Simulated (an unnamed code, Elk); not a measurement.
# KTlSO (model structure): optical spectrum from first principles

Aim: the dielectric function of KTlSO (model structure), and the optical constants that follow from it. The cell was made here by substitution or stacking, whether or not such a phase is known. It was built so: 1 of the 2 O atoms of the cell replaced by S in the R-3m structure of KTlO2. The cell is first relaxed with the unnamed code.

Calculated with Elk 11.2.3 (patched build); DFT, LDA, all-electron APW+lo, Dirac cores, scalar-relativistic bands, independent-particle optical response without local fields.

### 1. Set-up

Symmetry: R3m, No. 160, trigonal system. Conventional cell: a = 3.706 Å, b = 3.706 Å, c = 19.645 Å, α = 90.00°, β = 90.00°, γ = 120.00°. Tl has 3 S at 2.50 Å and 3 O at 2.50 Å nearest. Nearest to K lie 3 O at 2.92 Å and 3 S at 2.92 Å. Nearest to S lie 3 Tl at 2.50 Å and 3 K at 2.92 Å. Nearest to O lie 3 Tl at 2.50 Å and 3 K at 2.92 Å. 1 of the 2 O atoms of the cell replaced by S in the R-3m structure of KTlO2. Farther neighbours and most contacts between anions are not listed.

### 2. Relaxation

Spectra hang on bond lengths, so the cell is first brought to its minimum.

This step: DFT, LDA, plane-wave PAW, default files, scalar-relativistic, relaxation (unnamed code).

File input.yaml:

```yaml
crystal:
  lattice:
    - [1.8530316297, 1.0698483102, 6.5484663]
    - [-1.8530316297, 1.0698483102, 6.5484663]
    - [0.0, -2.1396966204, 6.5484663]
  atoms:
    - { symbol: Tl, position: [0.0, 0.0, 0.0] }
    - { symbol: K, position: [0.5, 0.5, 0.5] }
    - { symbol: S, position: [0.26791574, 0.26791574, 0.26791574] }
    - { symbol: O, position: [0.73208426, 0.73208426, 0.73208426] }
kpoints:
  mp_grid: { grid: [7, 7, 7] }
scf:
  occupations: { method: fermi_dirac, width: 0.05 }
hamiltonian:
  xc: lda
output:
  forces: true
  stress: true
relax:
  f_tol: 0.02
  max_steps: 50
  cell: {}
```

Started as:

```bash
$ dft run input.yaml --threads 2 --pin off --max-ram 5120MiB --backend cpu --events-out ev --progress --plain --runs-dir out
```

Numbers of over 12 decimals in the logs are rounded to 6 here.

The log of the run:

```text
basis.fft_grid_basis auto: the FFT boxes are laid along the combinations [[1, 0, -1], [0, 1, -1], [0, 0, 1]] of the cell's own vectors, 3.706, 3.706 and 6.889 Å long. The dense box has 25×25×48 points. Along the cell's own vectors, as sized, it would have 48×48×48, 3.69 times as many. Of the 6 symmetry operations that the crystal satisfies within crystal.symmetry.tolerance (time reversal apart; of a slab, those that  [...]
Engine: dft, aarch64-unknown-linux-gnu
Pseudopotentials: kind: paw
Pseudopotential: Tl, paw, valence charge 13, recommended cutoff 420 eV (normal), Tl.paw
Pseudopotential: K, paw, valence charge 9, recommended cutoff 420 eV (normal), K.paw
Pseudopotential: S, paw, valence charge 6, recommended cutoff 420 eV (normal), S.paw
Pseudopotential: O, paw, valence charge 6, recommended cutoff 420 eV (normal), O.paw
Functional definition: SPW92
  exchange = slater_x
  correlation = pw_c
Crystal: 4 atoms, lattice volume = 77.893 Å³
Basis set: ecut = 420 eV, 1533 PW (Γ), FFT grids on a1−a3, a2−a3, a3
Bands: 21, of which v1, the nominal top of the filled ones, is band 17 counted from 1 (16 counted from 0)
Symmetry: 6 space group operations
Space group: R3m (ITA 160), of the structure as read, at distance tolerance 4.3e-5 Å
k-points: 44 of 343 (time reversal used)
Non-local potential: Tl, projectors of the file, l = 0: 2, l = 1: 2, l = 2: 2, l = 3: 1
Non-local potential: K, projectors of the file, l = 0: 3, l = 1: 2, l = 2: 2
Non-local potential: S, projectors of the file, l = 0: 2, l = 1: 2, l = 2: 2
Non-local potential: O, projectors of the file, l = 0: 2, l = 1: 2, l = 2: 1
PAW form: soft (Blöchl's): semilocal exchange-correlation on the pseudo side does not see the compensation charge
PAW frozen core: Tl, regenerated for the run's functional, and the local potential with it (the file was generated under x = pbe(κ = 0.804, μ = 0.219515), c = pbe(β = 0.066725))
PAW frozen core: K, regenerated for the run's functional, and the local potential with it (the file was generated under x = pbe(κ = 0.804, μ = 0.219515), c = pbe(β = 0.066725))
PAW frozen core: S, regenerated for the run's functional, and the local potential with it (the file was generated under x = pbe(κ = 0.804, μ = 0.219515), c = pbe(β = 0.066725))
PAW frozen core: O, regenerated for the run's functional, and the local potential with it (the file was generated under x = pbe(κ = 0.804, μ = 0.219515), c = pbe(β = 0.066725))
PAW one-centre angular grid: Tl, 590 points (default); XC on 64 Gauss nodes
PAW one-centre angular grid: K, 110 points (default); XC on 64 Gauss nodes
PAW one-centre angular grid: S, 110 points (default); XC on 64 Gauss nodes
PAW one-centre angular grid: O, 110 points (default); XC on 64 Gauss nodes
Initial density: superposition of atomic densities (neutral atoms: chi_scale 0, normalization atom), corrected by the library's trained network
Initial wavefunctions: pseudopotential atomic-orbital guess
Functional: x = slater, c = lda
SCF iter   1: F=—  HF=-14067.782039 eV  |F-HF|=—  |Δ(HF+E_count)|=         —  Δρ=1.34e-2  dr2=1.38e-1  ethr=1.77e-3  ⟨swp⟩=6.4  Hψ=5108  notcnv=0
preconditioner: auto → Resta (q_TF=auto, 2.376 Å⁻¹)  ε∞=4.4  [insulator: Δε(μ)=0.818 eV  Ē_g=12.835 eV  σ=0.050 eV  W_gap=1.00  n_scr=22 (ndim 8)  ℏωp=23.8 eV  f_vac=0.035  D(μ)=0.00/eV (n_scr^D=0)  ε∞_Penn≈4.4]
SCF iter   2: F=—  HF=-14067.762246 eV  |F-HF|=—  |Δ(HF+E_count)|=   1.98e-2  Δρ=8.66e-3  dr2=5.78e-2  ethr=4.07e-4  ⟨swp⟩=2.0  Hψ=2156  notcnv=0
SCF iter   3: F=—  HF=-14067.752980 eV  |F-HF|=—  |Δ(HF+E_count)|=   9.27e-3  Δρ=2.93e-3  dr2=6.35e-3  ethr=1.70e-4  ⟨swp⟩=2.0  Hψ=1251  notcnv=0
SCF iter   4: F=—  HF=-14067.751134 eV  |F-HF|=—  |Δ(HF+E_count)|=   1.85e-3  Δρ=6.22e-4  dr2=3.56e-4  ethr=1.87e-5  ⟨swp⟩=2.5  Hψ=1417  notcnv=0
SCF iter   5: F=—  HF=-14067.751068 eV  |F-HF|=—  |Δ(HF+E_count)|=   6.58e-5  Δρ=9.60e-5  dr2=1.34e-5  ethr=1.05e-6  ⟨swp⟩=2.5  Hψ=1334  notcnv=0
SCF iter   6: F=—  HF=-14067.751072 eV  |F-HF|=—  |Δ(HF+E_count)|=   3.44e-6  Δρ=2.66e-5  dr2=5.04e-7  ethr=3.94e-8  ⟨swp⟩=2.2  Hψ=1335  notcnv=0
SCF iter   7: F=-14067.751072 eV  HF=-14067.751072 eV  |F-HF|=3.48e-9  |Δ(HF+E_count)|=   7.34e-8  Δρ=4.96e-6  dr2=2.30e-8  ethr=2.94e-10  ⟨swp⟩=4.5  Hψ=3369  notcnv=0
SCF 1 converged in 7 iterations: F = -14067.751072 eV  dr2 = 2.30e-8
  greatest PAW one-centre occupation: 0.985 electrons in one spin orbital (limit 2), on the K atom at site 1 (counted from 0), in its partial waves of l = 0
relax step   1: F+E_penalty+E_count = -14067.75107167 eV  Δ(F+E_penalty+E_count) = +0.000e0 eV  max|allowed force component| = 2.894e0 eV/Å  Δτ_max = 0.0000 Å  P = +1.978 GPa  Ω = 77.893 Å³  (7 SCF iters, dr2 threshold 1.00e-7 eV, accepted)
Crystal: 4 atoms, lattice volume = 77.442 Å³
Initial density: handed on by an earlier stage of this run
Initial wavefunctions: those handed on with the density
iter 1 solved again at ethr=8.06e-4 eV; its pass at ethr=3.10e-3 eV (dr2=2.74e-1 eV) is discarded
SCF iter   1: F=—  HF=-14068.314906 eV  |F-HF|=—  |Δ(HF+E_count)|=         —  Δρ=1.97e-2  dr2=2.78e-1  ethr=8.06e-4  ⟨swp⟩=1.0  Hψ=5796  notcnv=0
preconditioner: auto → Resta (q_TF=auto, 2.379 Å⁻¹)  ε∞=4.4  [insulator: Δε(μ)=0.255 eV  Ē_g=12.938 eV  σ=0.050 eV  W_gap=0.81  n_scr=22 (ndim 8)  ℏωp=23.9 eV  f_vac=0.022  D(μ)=0.12/eV (n_scr^D=0)  ε∞_Penn≈4.4]
SCF iter   2: F=—  HF=-14068.235580 eV  |F-HF|=—  |Δ(HF+E_count)|=   7.93e-2  Δρ=8.25e-3  dr2=3.84e-2  ethr=8.06e-4  ⟨swp⟩=2.2  Hψ=1659  notcnv=0
SCF iter   3: F=—  HF=-14068.226282 eV  |F-HF|=—  |Δ(HF+E_count)|=   9.30e-3  Δρ=4.83e-3  dr2=1.56e-2  ethr=1.13e-4  ⟨swp⟩=2.0  Hψ=1846  notcnv=0
SCF iter   4: F=—  HF=-14068.223479 eV  |F-HF|=—  |Δ(HF+E_count)|=   2.80e-3  Δρ=1.18e-3  dr2=1.21e-3  ethr=4.58e-5  ⟨swp⟩=2.0  Hψ=1269  notcnv=0
SCF iter   5: F=—  HF=-14068.223370 eV  |F-HF|=—  |Δ(HF+E_count)|=   1.09e-4  Δρ=2.39e-4  dr2=6.24e-5  ethr=3.56e-6  ⟨swp⟩=2.9  Hψ=1657  notcnv=0
SCF iter   6: F=—  HF=-14068.223365 eV  |F-HF|=—  |Δ(HF+E_count)|=   5.28e-6  Δρ=6.89e-5  dr2=3.45e-6  ethr=1.83e-7  ⟨swp⟩=2.6  Hψ=1473  notcnv=0
SCF iter   7: F=-14068.223365 eV  HF=-14068.223365 eV  |F-HF|=1.20e-8  |Δ(HF+E_count)|=   9.80e-7  Δρ=1.15e-5  dr2=1.07e-7  ethr=1.18e-9  ⟨swp⟩=4.0  Hψ=3295  notcnv=0
SCF 2 converged in 7 iterations: F = -14068.223365 eV  dr2 = 1.07e-7
relax step   2: F+E_penalty+E_count = -14068.22336548 eV  Δ(F+E_penalty+E_count) = -4.723e-1 eV  max|allowed force component| = 4.369e-1 eV/Å  Δτ_max = 0.1964 Å  P = -0.343 GPa  Ω = 77.442 Å³  energy of the carried Pulay correction = +6.854e-4 eV  (7 SCF iters, dr2 threshold 4.00e-7 eV, accepted)
Crystal: 4 atoms, lattice volume = 78.119 Å³
iter 1 solved again at ethr=5.61e-5 eV; its pass at ethr=3.10e-3 eV (dr2=1.91e-2 eV) is discarded
SCF iter   1: F=—  HF=-14068.243669 eV  |F-HF|=—  |Δ(HF+E_count)|=         —  Δρ=3.27e-3  dr2=1.89e-2  ethr=5.61e-5  ⟨swp⟩=1.4  Hψ=5390  notcnv=0
preconditioner: auto → Resta (q_TF=auto, 2.375 Å⁻¹)  ε∞=4.4  [insulator: Δε(μ)=0.256 eV  Ē_g=12.847 eV  σ=0.050 eV  W_gap=0.82  n_scr=22 (ndim 8)  ℏωp=23.8 eV  f_vac=0.022  D(μ)=0.12/eV (n_scr^D=0)  ε∞_Penn≈4.4]
SCF iter   2: F=—  HF=-14068.240264 eV  |F-HF|=—  |Δ(HF+E_count)|=   3.41e-3  Δρ=1.95e-3  dr2=2.68e-3  ethr=5.56e-5  ⟨swp⟩=2.4  Hψ=1412  notcnv=0
SCF iter   3: F=—  HF=-14068.239774 eV  |F-HF|=—  |Δ(HF+E_count)|=   4.90e-4  Δρ=8.89e-4  dr2=9.75e-4  ethr=7.89e-6  ⟨swp⟩=2.0  Hψ=1615  notcnv=0
SCF iter   4: F=—  HF=-14068.239605 eV  |F-HF|=—  |Δ(HF+E_count)|=   1.69e-4  Δρ=2.38e-4  dr2=4.57e-5  ethr=2.87e-6  ⟨swp⟩=2.0  Hψ=1062  notcnv=0
SCF iter   5: F=—  HF=-14068.239597 eV  |F-HF|=—  |Δ(HF+E_count)|=   7.22e-6  Δρ=4.34e-5  dr2=1.76e-6  ethr=1.34e-7  ⟨swp⟩=2.4  Hψ=1532  notcnv=0
SCF iter   6: F=-14068.239597 eV  HF=-14068.239597 eV  |F-HF|=5.11e-9  |Δ(HF+E_count)|=   2.32e-7  Δρ=1.28e-5  dr2=1.27e-7  ethr=1.18e-9  ⟨swp⟩=4.1  Hψ=3204  notcnv=0
SCF 3 converged in 6 iterations: F = -14068.239597 eV  dr2 = 1.27e-7
relax step   3: F+E_penalty+E_count = -14068.23959707 eV  Δ(F+E_penalty+E_count) = -1.623e-2 eV  max|allowed force component| = 3.103e-1 eV/Å  Δτ_max = 0.0302 Å  P = -1.108 GPa  Ω = 78.119 Å³  energy of the carried Pulay correction = -3.430e-4 eV  (6 SCF iters, dr2 threshold 4.00e-7 eV, accepted)
[...]
relax step   4: F+E_penalty+E_count = -14068.26958264 eV  Δ(F+E_penalty+E_count) = -2.999e-2 eV  max|allowed force component| = 2.098e-1 eV/Å  Δτ_max = 0.0711 Å  P = -0.161 GPa  Ω = 76.462 Å³  energy of the carried Pulay correction = +2.187e-3 eV  (7 SCF iters, dr2 threshold 4.00e-7 eV, accepted)
[...]
relax step   5: F+E_penalty+E_count = -14068.27219493 eV  Δ(F+E_penalty+E_count) = -2.612e-3 eV  max|allowed force component| = 4.316e-2 eV/Å  Δτ_max = 0.0152 Å  P = -0.134 GPa  Ω = 76.663 Å³  energy of the carried Pulay correction = +1.878e-3 eV  (6 SCF iters, dr2 threshold 4.00e-7 eV, accepted)
[...]
relax step   6: F+E_penalty+E_count = -14068.27250285 eV  Δ(F+E_penalty+E_count) = -3.079e-4 eV  max|allowed force component| = 3.198e-3 eV/Å  Δτ_max = 0.0026 Å  P = -0.015 GPa  Ω = 76.549 Å³  energy of the carried Pulay correction = +2.053e-3 eV  (5 SCF iters, dr2 threshold 1.16e-7 eV, accepted)
[...]
relax step   7: F+E_penalty+E_count = -14068.27075167 eV  Δ(F+E_penalty+E_count) = +1.751e-3 eV  max|allowed force component| = 2.877e-3 eV/Å  Δτ_max = 0.0000 Å  P = -0.058 GPa  Ω = 76.549 Å³  stress off target by 7.75e-2 GPa  SCF on the basis re-selected at this cell (its energy is not comparable with the rows above)  (6 SCF iters)
[...]
relax step   8: F+E_penalty+E_count = -14068.27086427 eV  Δ(F+E_penalty+E_count) = -1.126e-4 eV  max|allowed force component| = 6.100e-4 eV/Å  Δτ_max = 0.0005 Å  P = +0.002 GPa  Ω = 76.483 Å³  energy of the carried Pulay correction = +9.346e-5 eV  (5 SCF iters, dr2 threshold 1.50e-8 eV, accepted)
iter 1 solved again at ethr=1.51e-8 eV; its pass at ethr=3.10e-3 eV (dr2=5.13e-6 eV) is discarded
SCF iter   1: F=—  HF=-14068.270769 eV  |F-HF|=—  |Δ(HF+E_count)|=         —  Δρ=5.64e-6  dr2=5.09e-9  ethr=1.51e-8  ⟨swp⟩=3.4  Hψ=7755  notcnv=0
preconditioner: auto → Resta (q_TF=auto, 2.383 Å⁻¹)  ε∞=4.5  [insulator: Δε(μ)=0.266 eV  Ē_g=12.906 eV  σ=0.050 eV  W_gap=0.68  n_scr=22 (ndim 8)  ℏωp=24.0 eV  f_vac=0.019  D(μ)=0.11/eV (n_scr^D=0)  ε∞_Penn≈4.5]
SCF iter   2: F=—  HF=-14068.270768 eV  |F-HF|=—  |Δ(HF+E_count)|=   1.02e-6  Δρ=2.93e-6  dr2=3.10e-9  ethr=1.50e-11  ⟨swp⟩=2.0  Hψ=1632  notcnv=0
SCF iter   3: F=—  HF=-14068.270768 eV  |F-HF|=—  |Δ(HF+E_count)|=  1.31e-10  Δρ=1.63e-6  dr2=8.00e-10  ethr=9.10e-12  ⟨swp⟩=2.0  Hψ=1107  notcnv=0
SCF iter   4: F=-14068.270768 eV  HF=-14068.270768 eV  |F-HF|=3.64e-12  |Δ(HF+E_count)|=  4.37e-11  Δρ=1.73e-7  dr2=3.76e-11  ethr=1.00e-12  ⟨swp⟩=3.3  Hψ=3653  notcnv=0
SCF 9 converged in 4 iterations: F = -14068.270768 eV  dr2 = 3.76e-11
relax step   9: F+E_penalty+E_count = -14068.27076775 eV  Δ(F+E_penalty+E_count) = +9.653e-5 eV  max|allowed force component| = 6.354e-4 eV/Å  Δτ_max = 0.0000 Å  P = +0.002 GPa  Ω = 76.483 Å³  stress off target by 5.79e-3 GPa  SCF on the basis re-selected at this cell (its energy is not comparable with the rows above)  (4 SCF iters)
basis re-selected at this cell: Δ(F+E_penalty+E_count) = +9.653e-5 eV, ΔP = -0.001 GPa vs the last step (what re-selecting the basis moved, of the pressure what is left beyond the Pulay correction that the steps carried, after the strain that the cell walked since its last selection, with what the two solves' SCF thresholds leave and, on support functions, any second-order correction that the steps lacked; it is no m [...]
SCF converged after 4 iterations
Free energy (F): -14068.270768 eV
Harris-Foulkes:  -14068.270768 eV  (|F-HF|=3.64e-12)
Internal energy: -14068.269626 eV  (E = F + TS)
E sigma→0 (E₀):  -14068.270197 eV
Entropy (-TS):   -0.001142 eV (-0.285 meV/atom)
Fermi energy:    7.607792 eV
--- Per-component energies (eV) ---
  E_band       = -71.689931
  E_kinetic    = 874.662466
  E_local      = -2019.040397  (includes V_loc(G=0)·N_el)
  E_nonlocal   = 418.003625
  E_hartree    = 749.875745
  E_xc         = -528.545530
  E_vxc        = -485.415585  (∫ρ·V_xc dr)
  E_paw        = -11334.332444  (= ΣΔE_a)
  E_vpaw       = -359.653967  (= ΣTr[D̂ρ^β])
  E_aug_tail   = 0.002407  (compensation charges beyond the density's cutoff)
  E_ewald      = -2229.261556
  E_core_change = 0.366058  (= ΣΔE_core)
  E_smearing   = -0.001142  (= −TS)
  E_closure    = 0.000000  (closes the sum)
  Σ components = -14068.270768   (vs F -14068.270768, Δ=0.00e0)
--- Forces (eV/Å), atoms counted from 1 ---
  atom   1  Tl     0.00000000     0.00000000    -0.00012524
  atom   2  K     -0.00000000    -0.00000000     0.00063578
  atom   3  S      0.00000000     0.00000000    -0.00028798
  atom   4  O     -0.00000000    -0.00000000    -0.00022101
  max |Σ_I F_I| component: 1.56e-6 eV/Å
--- Stress (GPa, compression-positive) ---
       -0.000150       0.000000      -0.000000
        0.000000      -0.000150       0.000000
       -0.000000       0.000000       0.005786
  P = ⅓ Tr σ = 0.0018 GPa (0.018 kbar)
--- Relaxed structure (7 steps of the walk, 7 accepted, 2 SCFs on fresh bases) ---
  F+E_penalty+E_count = -14068.27076775 eV   max|allowed force component| = 6.354e-4 eV/Å   (the final SCF, on the basis selected at the relaxed cell)
  cell:  # Å, volume = 76.4829 Å³
    - [1.835531, 1.059744, 6.553149]
    - [-1.835531, 1.059744, 6.553149]
    - [2.1154495352583054e-18, -2.119489, 6.553149]
  atoms:
    - { symbol: Tl, position: [0.010858, 0.010858, 0.010858] }
    - { symbol: K, position: [0.485386, 0.485386, 0.485386] }
    - { symbol: S, position: [0.267293, 0.267293, 0.267293] }
    - { symbol: O, position: [0.736463, 0.736463, 0.736463] }
```

Elapsed: 33 s, on 2 threads of Arm Neoverse V1, shared host; peak memory 0.41 GiB; 64 s of CPU time.

Relaxation path:

```
step  energy less that of the first step (eV)  largest force component (eV/Å)  pressure (GPa)  volume (Å³)
   1                                   0.0000                          2.8940            1.98        77.89
   2                                  -0.4723                          0.4369           -0.34        77.44
   3                                  -0.4885                          0.3103           -1.11        78.12
   4                                  -0.5185                          0.2098           -0.16        76.46
   5                                  -0.5211                          0.0432           -0.13        76.66
   6                                  -0.5214                          0.0032           -0.01        76.55
  7*                                  -0.5197                          0.0029           -0.06        76.55
   8                                  -0.5198                          0.0006            0.00        76.48
  9*                                  -0.5197                          0.0006            0.00        76.48
```

Relaxation steps marked * repeat the geometry before them on a plane-wave basis chosen anew for their cell, so energy and pressure can jump there.

Forces are held to the 6 operations that the run works with; a distortion that breaks them can't arise in this run.

```
conventional cell, symmetrised  before   after  change
                         a (Å)   3.706   3.671  -0.9 %
                         b (Å)   3.706   3.671  -0.9 %
                         c (Å)  19.645  19.659  +0.1 %
              volume (Å³/atom)   19.47   19.12  -1.8 %
```

The atoms that moved most (Å, as changes of fractional coordinates times the final cell):

```
atom     dx     dy      dz  length
  K2  0.000  0.000  -0.287   0.287
 Tl1  0.000  0.000   0.213   0.213
  O4  0.000  0.000   0.086   0.086
  S3  0.000  0.000  -0.012   0.012
```

Final coordinates:

```cif
data_structure
_symmetry_space_group_name_H-M 'P 1'
_symmetry_Int_Tables_number 1
_cell_length_a 6.8874
_cell_length_b 6.8874
_cell_length_c 6.8874
_cell_angle_alpha 30.913
_cell_angle_beta 30.913
_cell_angle_gamma 30.913
_cell_volume 76.48
loop_
_atom_site_label
_atom_site_type_symbol
_atom_site_fract_x
_atom_site_fract_y
_atom_site_fract_z
_atom_site_occupancy
Tl1 Tl 0.01086 0.01086 0.01086 1
K2 K 0.48539 0.48539 0.48539 1
S3 S 0.26729 0.26729 0.26729 1
O4 O 0.73646 0.73646 0.73646 1
```

The relaxation ends with a largest force component of 6.4e-4 eV/Å and a pressure of 0.00 GPa.

(Continued in part 2 of 2.)

[Machine, clock and banner lines and Python warnings are left out of the logs.]

[Logs are printed without paths, hosts, clocks, repeated set-up lines and the standing remarks that a program may print on its own settings, such as how far it seeks lower states.]

[Hosts, paths, dates, database ids (printed as entryN), source tags and the programs' standing remarks are cut or masked in the printed files.]
